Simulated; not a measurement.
# Simulated STM of C2H2 on Mg(0001), top site, part 2 of 3

What would an STM show on C2H2 on Mg(0001), top site at several biases?

Plane-wave DFT, PBE-D3(BJ), built-in PAW (the session's first sound run).

So far, work function, upper face (eV): step 2 (relaxation) 3.48.

## Step 3: Band densities for the images

This step: plane-wave DFT, PBE-D3(BJ), built-in PAW; Tersoff-Hamann images.

In the Tersoff-Hamann model the current follows the density of the states between the Fermi level and the bias, at the tip's place. That density is a faint tail, so the mesh is dense, empty bands are added and converged tightly, and narrow windows give the spectrum.

Contents of input.yaml:

```yaml
crystal:
  lattice:
    - [9.63, 0.0, 0.0]
    - [4.815, 8.3398246384, 0.0]
    - [0.0, 0.0, 25.11304]
  atoms:
    - { symbol: Mg, position: [0.0, 0.0, 0.338469576] }
    - { symbol: Mg, position: [0.0, 0.33333333, 0.338469576] }
    - { symbol: Mg, position: [0.0, 0.66666667, 0.338469576] }
    - { symbol: Mg, position: [0.33333333, 0.0, 0.338469576] }
    - { symbol: Mg, position: [0.333333335, 0.33333333, 0.338469576] }
    - { symbol: Mg, position: [0.33333333, 0.66666667, 0.338469576] }
    - { symbol: Mg, position: [0.66666667, 0.0, 0.338469576] }
    - { symbol: Mg, position: [0.66666667, 0.33333333, 0.338469576] }
    - { symbol: Mg, position: [0.666666665, 0.66666667, 0.338469576] }
    - { symbol: Mg, position: [0.2226406727, 0.2230642048, 0.4405194278] }
    - { symbol: Mg, position: [0.2227309346, 0.5545381308, 0.4407715964] }
    - { symbol: Mg, position: [0.220946451, 0.8892477525, 0.4413390495] }
    - { symbol: Mg, position: [0.5542951225, 0.2230642048, 0.4405194278] }
    - { symbol: Mg, position: [0.5557629562, 0.5558468702, 0.440815447] }
    - { symbol: Mg, position: [0.5559526724, 0.8880946552, 0.4404153216] }
    - { symbol: Mg, position: [0.8894922831, 0.2210154339, 0.4416980174] }
    - { symbol: Mg, position: [0.8883901736, 0.5558468702, 0.440815447] }
    - { symbol: Mg, position: [0.8898057965, 0.8892477525, 0.4413390495] }
    - { symbol: Mg, position: [1.5821e-06, -3.1641e-06, 0.547560496] }
    - { symbol: Mg, position: [0.0003401592, 0.3341483376, 0.5429225992] }
    - { symbol: Mg, position: [-0.0001360783, 0.6657798208, 0.5429147143] }
    - { symbol: Mg, position: [0.3346575796, 0.0001799398, 0.5417809895] }
    - { symbol: Mg, position: [0.3333959998, 0.3332080004, 0.5437825051] }
    - { symbol: Mg, position: [0.3343562575, 0.6657798208, 0.5429147143] }
    - { symbol: Mg, position: [0.6651624807, 0.0001799398, 0.5417809895] }
    - { symbol: Mg, position: [0.6655115033, 0.3341483376, 0.5429225992] }
    - { symbol: Mg, position: [0.6665379749, 0.6669240502, 0.5435918032] }
    - { symbol: C, position: [0.063593809, -0.0013739134, 0.6645851984] }
    - { symbol: C, position: [0.9377801044, -0.0013739134, 0.6645851984] }
    - { symbol: H, position: [0.8265669077, -0.0013361639, 0.6653994649] }
    - { symbol: H, position: [0.1747692562, -0.0013361639, 0.6653994649] }
kpoints:
  mp_grid: { grid: [6, 6, 1] }
hamiltonian:
  xc: pbe
  dispersion: d3bj
scf:
  occupations: { method: fermi_dirac, width: 0.05 }
  convergence: { dr2_threshold: 1.0e-09 }
  n_extra_bands: 55
efield:
  axis: 3
  dipole_correction: true
  ramp_position: 0.97
  ramp_width: 0.06
output:
  band_densities:
    - { e_range: [-0.3, 0] }
    - { e_range: [-1.0, 0] }
    - { e_range: [-2.0, 0] }
    - { e_range: [0, 0.3] }
    - { e_range: [0, 1.0] }
    - { e_range: [0, 2.0] }
    - { e_range: [-2.0, -1.8] }
    - { e_range: [-1.8, -1.6] }
    - { e_range: [-1.6, -1.4] }
    - { e_range: [-1.4, -1.2] }
    - { e_range: [-1.2, -1.0] }
    - { e_range: [-1.0, -0.8] }
    - { e_range: [-0.8, -0.6] }
    - { e_range: [-0.6, -0.4] }
    - { e_range: [-0.4, -0.2] }
    - { e_range: [-0.2, 0.0] }
    - { e_range: [0.0, 0.2] }
    - { e_range: [0.2, 0.4] }
    - { e_range: [0.4, 0.6] }
    - { e_range: [0.6, 0.8] }
    - { e_range: [0.8, 1.0] }
    - { e_range: [1.0, 1.2] }
    - { e_range: [1.2, 1.4] }
    - { e_range: [1.4, 1.6] }
    - { e_range: [1.6, 1.8] }
    - { e_range: [1.8, 2.0] }
  band_residual_tolerance: 0.0001
  dos: { projected: true, e_range: [-5, 4] }
  write_potential: true
  write_density: true
  volumetric_format: npy
basis:
  ecutwfc: "600 eV"
```

Launch:

```sh
$ dft run input.yaml --threads 4 --pin off --max-ram 12288MiB --backend cpu --events-out ev --progress --plain --runs-dir out
```

Numbers of over 12 decimals in the logs are rounded to 6 here.

The program printed:

```text
[...]
Crystal: 31 atoms, lattice volume = 2016.891 Å³
Basis set: ecut = 600 eV, 67415 PW (Γ)
Bands: 195, of which v1, the nominal top of the filled ones, is band 140 counted from 1 (139 counted from 0)
Symmetry: 2 space group operations
[...]
k-points: 13 of 36 (time reversal used)
[...]
SCF iter   1: F=—  HF=-52474.058894 eV  |F-HF|=—  |Δ(HF+E_count)|=         —  Δρ=1.18e-3  dr2=2.17e-1  ethr=1.77e-3  p=-0.055 e·Å  D=-4.97e-3 V/Å  ΔV_dip=0.12 eV  dr2_dipole=2.19e-2  V_vac-E_F(+/−)=3.96/3.84 eV  ⟨swp⟩=9.5  Hψ=12815  notcnv=0  defer=193
[...]
SCF iter   9: F=-52474.016936 eV  HF=-52474.016936 eV  |F-HF|=2.55e-10  |Δ(HF+E_count)|=  4.22e-10  Δρ=6.16e-8  dr2=1.24e-10  ethr=1.00e-12  p=0.131 e·Å  D=1.18e-2 V/Å  ΔV_dip=-0.30 eV  dr2_dipole=1.65e-12  V_vac-E_F(+/−)=3.50/3.79 eV  ⟨swp⟩=24.9  Hψ=14692  notcnv=0
SCF 1 converged in 9 iterations: F = -52474.016936 eV  dr2 = 1.24e-10
[...]
WARN: The input density's exchange-correlation potential varies sharply where the density is thin. Do not read a vacuum level from v_tot or v_xc, or from such a field of the output density. On a cell that repeats whose density bears no net charge and no dipole along the vacuum's axis use v_es (v_loc + v_h of the components); under efield.dipole_correction with no amplitude use v_es + v_field, which holds any external [...]
SCF converged after 9 iterations
Free energy (F): -52474.016936 eV
[...]
Internal energy: -52473.879820 eV  (E = F + TS)
E sigma→0 (E₀):  -52473.948378 eV
Entropy (-TS):   -0.137116 eV (-4.423 meV/atom)
Fermi energy:    -0.608176 eV
Dipole field:    D = 0.011781 V/Å  (p = 0.131316 e·Å, saw-weighted, corrected)
Work function:   Φ+ = 3.4981 eV   Φ− = 3.7939 eV
[...]
--- Band table (eV; the first three rows and the last of 13) ---
  k-point 0: bands = [... 136 lower, -0.8490, -0.7928, -0.7893, -0.6698, -0.6632, 0.0374, 0.0574, 0.3331, ... 51 higher]
  k-point 1: bands = [... 136 lower, -0.8508, -0.7240, -0.7201, -0.5541, -0.5353, 0.0370, 0.1739, 0.2284, ... 51 higher]
  k-point 2: bands = [... 136 lower, -1.1225, -0.7371, -0.6837, -0.5882, -0.5862, -0.4498, 0.1190, 0.1364, ... 51 higher]
  k-point 12: bands = [... 136 lower, -1.1897, -1.0830, -0.9786, -0.8070, -0.6217, -0.3405, -0.2893, -0.2441, ... 51 higher]
--- Band densities, each state counted as filled ---
  window                                       electrons  max residual (eV)  cut levels
  e_range: [-0.3, 0]                            5.277778             3.8e-6           0
  e_range: [-1, 0]                             14.277778             3.8e-6           0
  e_range: [-2, 0]                             24.611111             3.8e-6           0
  e_range: [0, 0.3]                             3.444444             2.3e-5           0
  e_range: [0, 1]                              13.666667             3.0e-5           0
  e_range: [0, 2]                              28.611111             3.4e-5           0
  e_range: [-2, -1.8]                           1.333333             7.7e-7           0
  e_range: [-1.8, -1.6]                         2.333333             7.7e-7           0
  e_range: [-1.6, -1.4]                         2.500000             8.9e-7           0
  e_range: [-1.4, -1.2]                         1.944444             9.8e-7           0
  e_range: [-1.2, -1]                           2.222222             8.1e-7           0
  e_range: [-1, -0.8]                           2.000000             1.0e-6           0
  e_range: [-0.8, -0.6]                         3.222222             9.0e-7           0
  e_range: [-0.6, -0.4]                         3.000000             9.4e-7           0
  e_range: [-0.4, -0.2]                         1.888889             2.2e-6           0
  e_range: [-0.2, 0]                            4.166667             3.8e-6           0
  e_range: [0, 0.2]                             2.777778             2.3e-5           0
  e_range: [0.2, 0.4]                           2.333333             2.2e-5           0
  e_range: [0.4, 0.6]                           1.222222             2.3e-5           0
  e_range: [0.6, 0.8]                           3.111111             2.9e-5           0
  e_range: [0.8, 1]                             4.222222             3.0e-5           0
  e_range: [1, 1.2]                             1.500000             3.0e-5           0
  e_range: [1.2, 1.4]                           4.500000             3.4e-5           0
  e_range: [1.4, 1.6]                           2.277778             2.9e-5           0
  e_range: [1.6, 1.8]                           2.944444             3.3e-5           0
  e_range: [1.8, 2]                             3.722222             3.0e-5           0
```

Wall time 2.7 min (4 threads of Intel Xeon 6975P-C (Granite Rapids), shared host); peak memory 9.3 GiB.

Numbers from this step:

```
energy at zero smearing        : -52473.9484 eV
work function, upper face      : 3.498 eV
work function, lower face      : 3.794 eV
dipole along the normal        : 0.1313 e·Å
decay constant at -0.3 V       : 1.078 Å⁻¹
decay constant at -1 V         : 1.079 Å⁻¹
decay constant at -2 V         : 1.107 Å⁻¹
decay constant at +0.3 V       : 1.055 Å⁻¹
decay constant at +1 V         : 1.042 Å⁻¹
decay constant at +2 V         : 0.7041 Å⁻¹
step between the vacuum levels : -0.2959 eV
```

Tip height over the top atom over a1 and a2. Constant current at the density 3.901e-08 e/Å^3, sample bias +0.3 V.

Values in Å, 12 rows by 16 columns, each cell a mean:
```
5.11 5.09 5.02 4.88 4.69 4.47 4.26 4.14 4.09 4.12 4.24 4.43 4.65 4.86 5.00 5.09
5.00 5.01 4.98 4.88 4.73 4.54 4.33 4.17 4.09 4.08 4.13 4.25 4.43 4.65 4.81 4.93
4.77 4.82 4.82 4.77 4.66 4.51 4.33 4.18 4.09 4.04 4.05 4.10 4.21 4.37 4.54 4.68
4.46 4.53 4.57 4.55 4.48 4.38 4.25 4.13 4.05 4.01 4.00 4.01 4.05 4.13 4.24 4.36
4.15 4.21 4.25 4.27 4.24 4.19 4.12 4.05 4.00 3.97 3.97 3.97 3.97 3.99 4.03 4.08
3.98 4.00 4.03 4.05 4.05 4.03 4.00 3.97 3.96 3.97 3.98 3.99 3.99 3.98 3.97 3.97
3.99 3.96 3.95 3.95 3.95 3.94 3.94 3.95 3.97 4.02 4.07 4.11 4.13 4.12 4.08 4.03
4.18 4.08 4.01 3.96 3.94 3.94 3.94 3.97 4.02 4.11 4.21 4.29 4.35 4.36 4.33 4.26
4.50 4.37 4.22 4.09 4.01 3.98 3.98 4.01 4.08 4.20 4.36 4.50 4.60 4.65 4.65 4.59
4.81 4.68 4.51 4.31 4.16 4.06 4.02 4.04 4.11 4.24 4.44 4.62 4.77 4.86 4.89 4.87
5.02 4.93 4.79 4.58 4.36 4.19 4.09 4.07 4.11 4.23 4.43 4.64 4.83 4.97 5.04 5.05
5.12 5.07 4.96 4.78 4.57 4.35 4.17 4.10 4.10 4.17 4.35 4.57 4.78 4.96 5.07 5.12
```
Columns: a1 from 0 to 0.975; rows upwards: a2 from 0 to 0.975.

Tip height over the top atom over a1 and a2. Constant current at the density 2.645e-07 e/Å^3, sample bias +1 V.

Ten even steps from '0' (3.96 Å) to '9' (5.13 Å):
```
999988765433222223456788999
999998765433222223345678899
999988766443222222334567889
888888766543222222233456778
778777765443222222223345667
667766655433221111122234556
555555554432211111111223345
444444443322211111111112233
233333332222111100001111122
112222222111110000000001111
111111111111100000000000001
000000000000000000000000000
000000000000000000000000000
000000000000000000000000000
000000000000000000000000000
000000000000000000000000000
111000000000000111111111111
211110000000011111222222222
322111111111111122333444433
443221111111111223344555554
654432211111111223455666666
766543222111122233456677777
877654332222222234566778888
888765433222222234567788999
998876543322222234567789999
999887654332222233456789999
999988765432222233456789999
```
Columns: a1 from 0 to 0.975; rows upwards: a2 from 0 to 0.975.

Tip height over the top atom over a1 and a2. Constant current at the density 1.602e-07 e/Å^3, sample bias -1 V.

Ten even steps from '0' (4.23 Å) to '9' (5.02 Å):
```
999987643211111111234568899
999987653211111111123467889
999887654321111111112356788
888877654321110000112235677
777776654321100000011223456
566666543221100000000112345
445555443211000000000011233
333444332211000000000000112
122233222110000000000000011
011111111100000000000000000
000011110000000000000000000
000000000000000000000000000
000000000000000000000000000
000000000000000000000000000
000000000000000000000000000
000000000000000000000000000
000000000000000000111111110
110000000000000001112222221
211100000000000011223333332
332110000000000112234444444
543221100000000112334556655
655432110000000112345667776
776543211000001112345677888
887654321110011112345678888
998765422111111112345678999
999876432111111112245678999
999886543211111111234678999
```
Columns: a1 from 0 to 0.975; rows upwards: a2 from 0 to 0.975.

Tip height over the top atom over a1 and a2. Constant current at the density 5.029e-06 e/Å^3, sample bias -2 V.

Values in Å, 12 rows by 16 columns, each cell a mean:
```
3.68 3.65 3.55 3.35 3.06 2.80 2.70 2.71 2.71 2.71 2.70 2.77 3.00 3.31 3.52 3.64
3.50 3.52 3.48 3.33 3.10 2.85 2.69 2.68 2.70 2.70 2.69 2.68 2.75 2.99 3.23 3.41
3.15 3.23 3.23 3.14 2.99 2.80 2.68 2.65 2.67 2.68 2.67 2.66 2.66 2.71 2.85 3.02
2.76 2.83 2.87 2.85 2.78 2.69 2.64 2.63 2.63 2.64 2.65 2.64 2.64 2.63 2.64 2.69
2.60 2.61 2.63 2.63 2.62 2.61 2.60 2.60 2.61 2.62 2.62 2.62 2.62 2.61 2.61 2.60
2.59 2.59 2.59 2.59 2.59 2.59 2.59 2.59 2.60 2.60 2.59 2.59 2.59 2.59 2.60 2.59
2.59 2.60 2.60 2.60 2.60 2.60 2.60 2.60 2.60 2.59 2.59 2.59 2.59 2.59 2.59 2.59
2.61 2.61 2.61 2.62 2.62 2.63 2.62 2.62 2.61 2.61 2.62 2.64 2.66 2.66 2.65 2.63
2.80 2.71 2.65 2.64 2.65 2.66 2.66 2.65 2.64 2.64 2.69 2.79 2.89 2.96 2.95 2.89
3.20 3.03 2.84 2.70 2.67 2.68 2.68 2.68 2.67 2.67 2.76 2.95 3.15 3.28 3.33 3.30
3.53 3.41 3.20 2.91 2.73 2.69 2.70 2.70 2.70 2.69 2.76 2.99 3.26 3.46 3.56 3.58
3.69 3.62 3.47 3.20 2.90 2.73 2.70 2.71 2.71 2.70 2.72 2.90 3.20 3.47 3.62 3.69
```
Columns: a1 from 0 to 0.975; rows upwards: a2 from 0 to 0.975.

Density over a1 and a2. Constant height 4.5 Å over the top atom, sample bias -2 V.

Ten even steps from '0' (0.92 × 1e-7 e/Å³) to '9' (7.00 × 1e-7 e/Å³):
```
999764321000000000011245789
998765321100000000001234678
788765321100000000001123467
666654321100000000000112345
455544321100000000000011233
333333221100000000000001122
122222211000000000000000011
111111111000000000000000000
000111100000000000000000000
000000000000000000000000000
000000000000000000000000000
000000000000000000000000000
000000000000000000000000000
000000000000000000000000000
000000000000000000000000000
000000000000000000000000000
000000000000000000000000000
000000000000000000000000000
000000000000000000011111111
110000000000000000111222221
221100000000000000112233332
332110000000000000112344444
543211000000000000123345665
765321100000000000123456777
876532110000000000123457888
997643210000000000112456899
998754311000000000012346799
```
Columns: a1 from 0 to 0.975; rows upwards: a2 from 0 to 0.975.

Table of local density of states 4 A over the top atom by energy, zero at the Fermi level; values in e/(Å³ eV):

| energy (eV) | mean over the cell | over C (atom 28) | over H (atom 30) |
| --- | --- | --- | --- |
| -1.90 | 8.2e-8 | 6.2e-7 | 2.7e-7 |
| -1.70 | 8.0e-8 | 6.0e-7 | 2.6e-7 |
| -1.50 | 4.8e-8 | 3.2e-7 | 1.6e-7 |
| -1.30 | 1.1e-7 | 8.6e-7 | 3.8e-7 |
| -1.10 | 5.0e-8 | 3.8e-7 | 1.6e-7 |
| -0.90 | 7.1e-8 | 4.2e-7 | 2.2e-7 |
| -0.70 | 3.4e-7 | 1.1e-6 | 7.0e-7 |
| -0.50 | 6.6e-7 | 2.5e-6 | 1.5e-6 |
| -0.30 | 5.3e-7 | 1.5e-6 | 9.6e-7 |
| -0.10 | 7.6e-7 | 2.8e-6 | 1.6e-6 |
| 0.10 | 5.1e-7 | 2.4e-6 | 1.4e-6 |
| 0.30 | 7.9e-7 | 3.3e-6 | 1.9e-6 |
| 0.50 | 3.1e-7 | 1.4e-6 | 9.4e-7 |
| 0.70 | 7.8e-7 | 3.0e-6 | 2.0e-6 |
| 0.90 | 1.3e-6 | 5.8e-6 | 4.1e-6 |
| 1.10 | 5.2e-7 | 1.9e-6 | 1.4e-6 |
| 1.30 | 2.8e-6 | 5.7e-6 | 8.1e-6 |
| 1.50 | 4.3e-6 | 5.9e-6 | 1.3e-5 |
| 1.70 | 7.9e-6 | 6.5e-6 | 1.1e-5 |
| 1.90 | 6.7e-5 | 7.4e-5 | 9.2e-5 |

States from -0.3 to 0 eV. Planar mean of the window's density against height over the top atom:

```csv
height over the top atom (Å),planar mean of the window's density (e/Å³)
1.50,3.9e-5
1.75,2.3e-5
2.00,1.3e-5
2.25,7.8e-6
2.50,4.6e-6
2.75,2.7e-6
3.00,1.6e-6
3.25,9.1e-7
3.50,5.3e-7
3.75,3.1e-7
4.00,1.8e-7
4.25,1.1e-7
4.50,6.1e-8
4.75,3.6e-8
5.00,2.1e-8
5.25,1.2e-8
5.50,6.9e-9
5.75,3.9e-9
6.00,2.2e-9
6.25,1.2e-9
6.50,5.7e-10
6.75,2.5e-10
```

Projected DOS per atom over height of the atomic layer and energy from the Fermi level. Layers: Mg9 Mg9 Mg9 H2C2 from below.

Values in states/eV, 22 rows by 4 columns, each cell a mean:
```
0.09 0.07 0.08 0.23
0.05 0.04 0.05 0.23
0.07 0.05 0.07 0.60
0.09 0.05 0.10 0.70
0.10 0.10 0.09 0.42
0.10 0.09 0.09 0.13
0.15 0.12 0.15 0.08
0.17 0.19 0.17 0.04
0.17 0.08 0.17 0.03
0.12 0.08 0.12 0.02
0.13 0.15 0.12 0.02
0.23 0.20 0.23 0.02
0.27 0.34 0.27 0.01
0.28 0.21 0.28 0.01
0.30 0.33 0.31 0.01
0.35 0.26 0.36 0.02
0.37 0.37 0.37 0.02
0.23 0.22 0.23 0.01
0.30 0.17 0.29 0.05
0.24 0.24 0.22 0.33
0.28 0.21 0.26 1.37
0.22 0.22 0.24 0.48
```
Columns: height of the atomic layer (Å) from 8.5 to 16.7 (not evenly spaced); rows upwards: energy from the Fermi level (eV) from -4.97 to 3.92.

Band density in the ca plane at fractional y = 0.000, with atoms of Mg and C and H within 0.2 Å of it.

Values in units of 1e-2 Å⁻³, 13 rows by 16 columns, each cell a mean:
```
0.6 0.5 0.7 1.3 1.2 0.6 0.4 0.4 0.2 0.7 0.3 0.0 0.0 0.0 0.0 0.0
0.8 0.8 0.6 0.9 0.8 0.6 0.7 0.7 0.2 0.3 0.2 0.0 0.0 0.0 0.0 0.0
0.7 0.8 0.6 0.8 0.9 0.6 0.7 0.8 0.3 0.1 0.0 0.0 0.0 0.0 0.0 0.0
0.6 0.4 0.7 1.1 1.2 0.7 0.4 0.7 0.3 0.1 0.0 0.0 0.0 0.0 0.0 0.0
0.5 0.5 0.7 1.2 1.3 0.7 0.6 0.6 0.3 0.1 0.0 0.0 0.0 0.0 0.0 0.0
0.8 0.6 0.7 0.9 1.0 0.7 0.6 0.8 0.3 0.1 0.0 0.0 0.0 0.0 0.0 0.0
0.8 0.8 0.6 0.8 0.8 0.7 0.8 0.8 0.3 0.1 0.0 0.0 0.0 0.0 0.0 0.0
0.7 0.5 0.7 1.0 1.1 0.7 0.5 0.7 0.3 0.1 0.0 0.0 0.0 0.0 0.0 0.0
0.5 0.6 0.7 1.2 1.3 0.7 0.6 0.6 0.3 0.1 0.0 0.0 0.0 0.0 0.0 0.0
0.6 0.5 0.7 1.1 1.1 0.7 0.5 0.8 0.3 0.1 0.0 0.0 0.0 0.0 0.0 0.0
0.7 0.8 0.6 0.8 0.8 0.6 0.8 0.8 0.3 0.1 0.1 0.0 0.0 0.0 0.0 0.0
0.8 0.7 0.6 1.0 0.9 0.6 0.7 0.7 0.2 0.5 0.3 0.0 0.0 0.0 0.0 0.0
0.6 0.6 0.7 1.3 1.2 0.6 0.5 0.3 0.1 0.5 0.3 0.0 0.0 0.0 0.0 0.0
```
Columns run along c (16.0 Å, from fractional 0.29 to 0.92 of the cell), rows up along a (9.6 Å). Atoms in or near the plane, at fractional coordinates: Mg at (0.34, 0.00), Mg at (0.34, 0.33), Mg at (0.34, 0.67), Mg at (0.55, 0.00), Mg at (0.54, 0.33), Mg at (0.54, 0.67), C at (0.66, 0.06), C at (0.66, 0.94), H at (0.67, 0.83), H at (0.67, 0.17).

Band density in the ca plane at fractional y = 0.000, with atoms of Mg and C and H within 0.2 Å of it.

Values in units of 1e-2 Å⁻³, 13 rows by 16 columns, each cell a mean:
```
1.6 1.4 1.8 2.7 2.4 1.6 1.3 1.1 0.4 1.7 0.8 0.1 0.0 0.0 0.0 0.0
2.0 2.3 1.9 2.1 1.9 1.7 2.3 2.0 0.6 0.9 0.4 0.0 0.0 0.0 0.0 0.0
2.0 2.3 1.9 2.0 2.0 1.8 2.3 2.2 0.7 0.2 0.1 0.0 0.0 0.0 0.0 0.0
1.7 1.3 1.8 2.4 2.6 1.9 1.4 1.9 0.8 0.1 0.0 0.0 0.0 0.0 0.0 0.0
1.5 1.7 1.8 2.5 2.7 1.9 1.7 1.7 0.9 0.2 0.0 0.0 0.0 0.0 0.0 0.0
2.0 1.9 2.0 2.2 2.3 2.1 1.9 2.1 0.8 0.2 0.0 0.0 0.0 0.0 0.0 0.0
2.1 2.4 2.0 1.9 1.9 2.1 2.4 2.2 0.8 0.2 0.0 0.0 0.0 0.0 0.0 0.0
1.9 1.5 2.0 2.4 2.4 2.1 1.5 2.0 0.8 0.2 0.0 0.0 0.0 0.0 0.0 0.0
1.4 1.8 1.7 2.6 2.7 1.8 1.9 1.6 0.9 0.2 0.0 0.0 0.0 0.0 0.0 0.0
1.8 1.5 1.8 2.3 2.5 1.9 1.5 2.0 0.8 0.1 0.0 0.0 0.0 0.0 0.0 0.0
2.0 2.4 1.9 1.9 1.9 1.8 2.4 2.2 0.6 0.3 0.1 0.0 0.0 0.0 0.0 0.0
2.0 2.0 1.9 2.3 2.1 1.7 2.0 1.8 0.5 1.3 0.6 0.0 0.0 0.0 0.0 0.0
1.5 1.6 1.7 2.7 2.5 1.5 1.5 0.9 0.3 1.3 0.7 0.1 0.0 0.0 0.0 0.0
```
Columns run along c (16.0 Å, from fractional 0.29 to 0.92 of the cell), rows up along a (9.6 Å). Atoms in or near the plane, at fractional coordinates: Mg at (0.34, 0.00), Mg at (0.34, 0.33), Mg at (0.34, 0.67), Mg at (0.55, 0.00), Mg at (0.54, 0.33), Mg at (0.54, 0.67), C at (0.66, 0.06), C at (0.66, 0.94), H at (0.67, 0.83), H at (0.67, 0.17).

[end of part 2 of 3]

[Logs are printed without paths, hosts, clocks, repeated set-up lines and the standing remarks that a program may print on its own settings, such as how far it seeks lower states.]

[Hosts, paths, dates, database ids (printed as entryN), source tags and the programs' standing remarks are cut or masked in the printed files.]
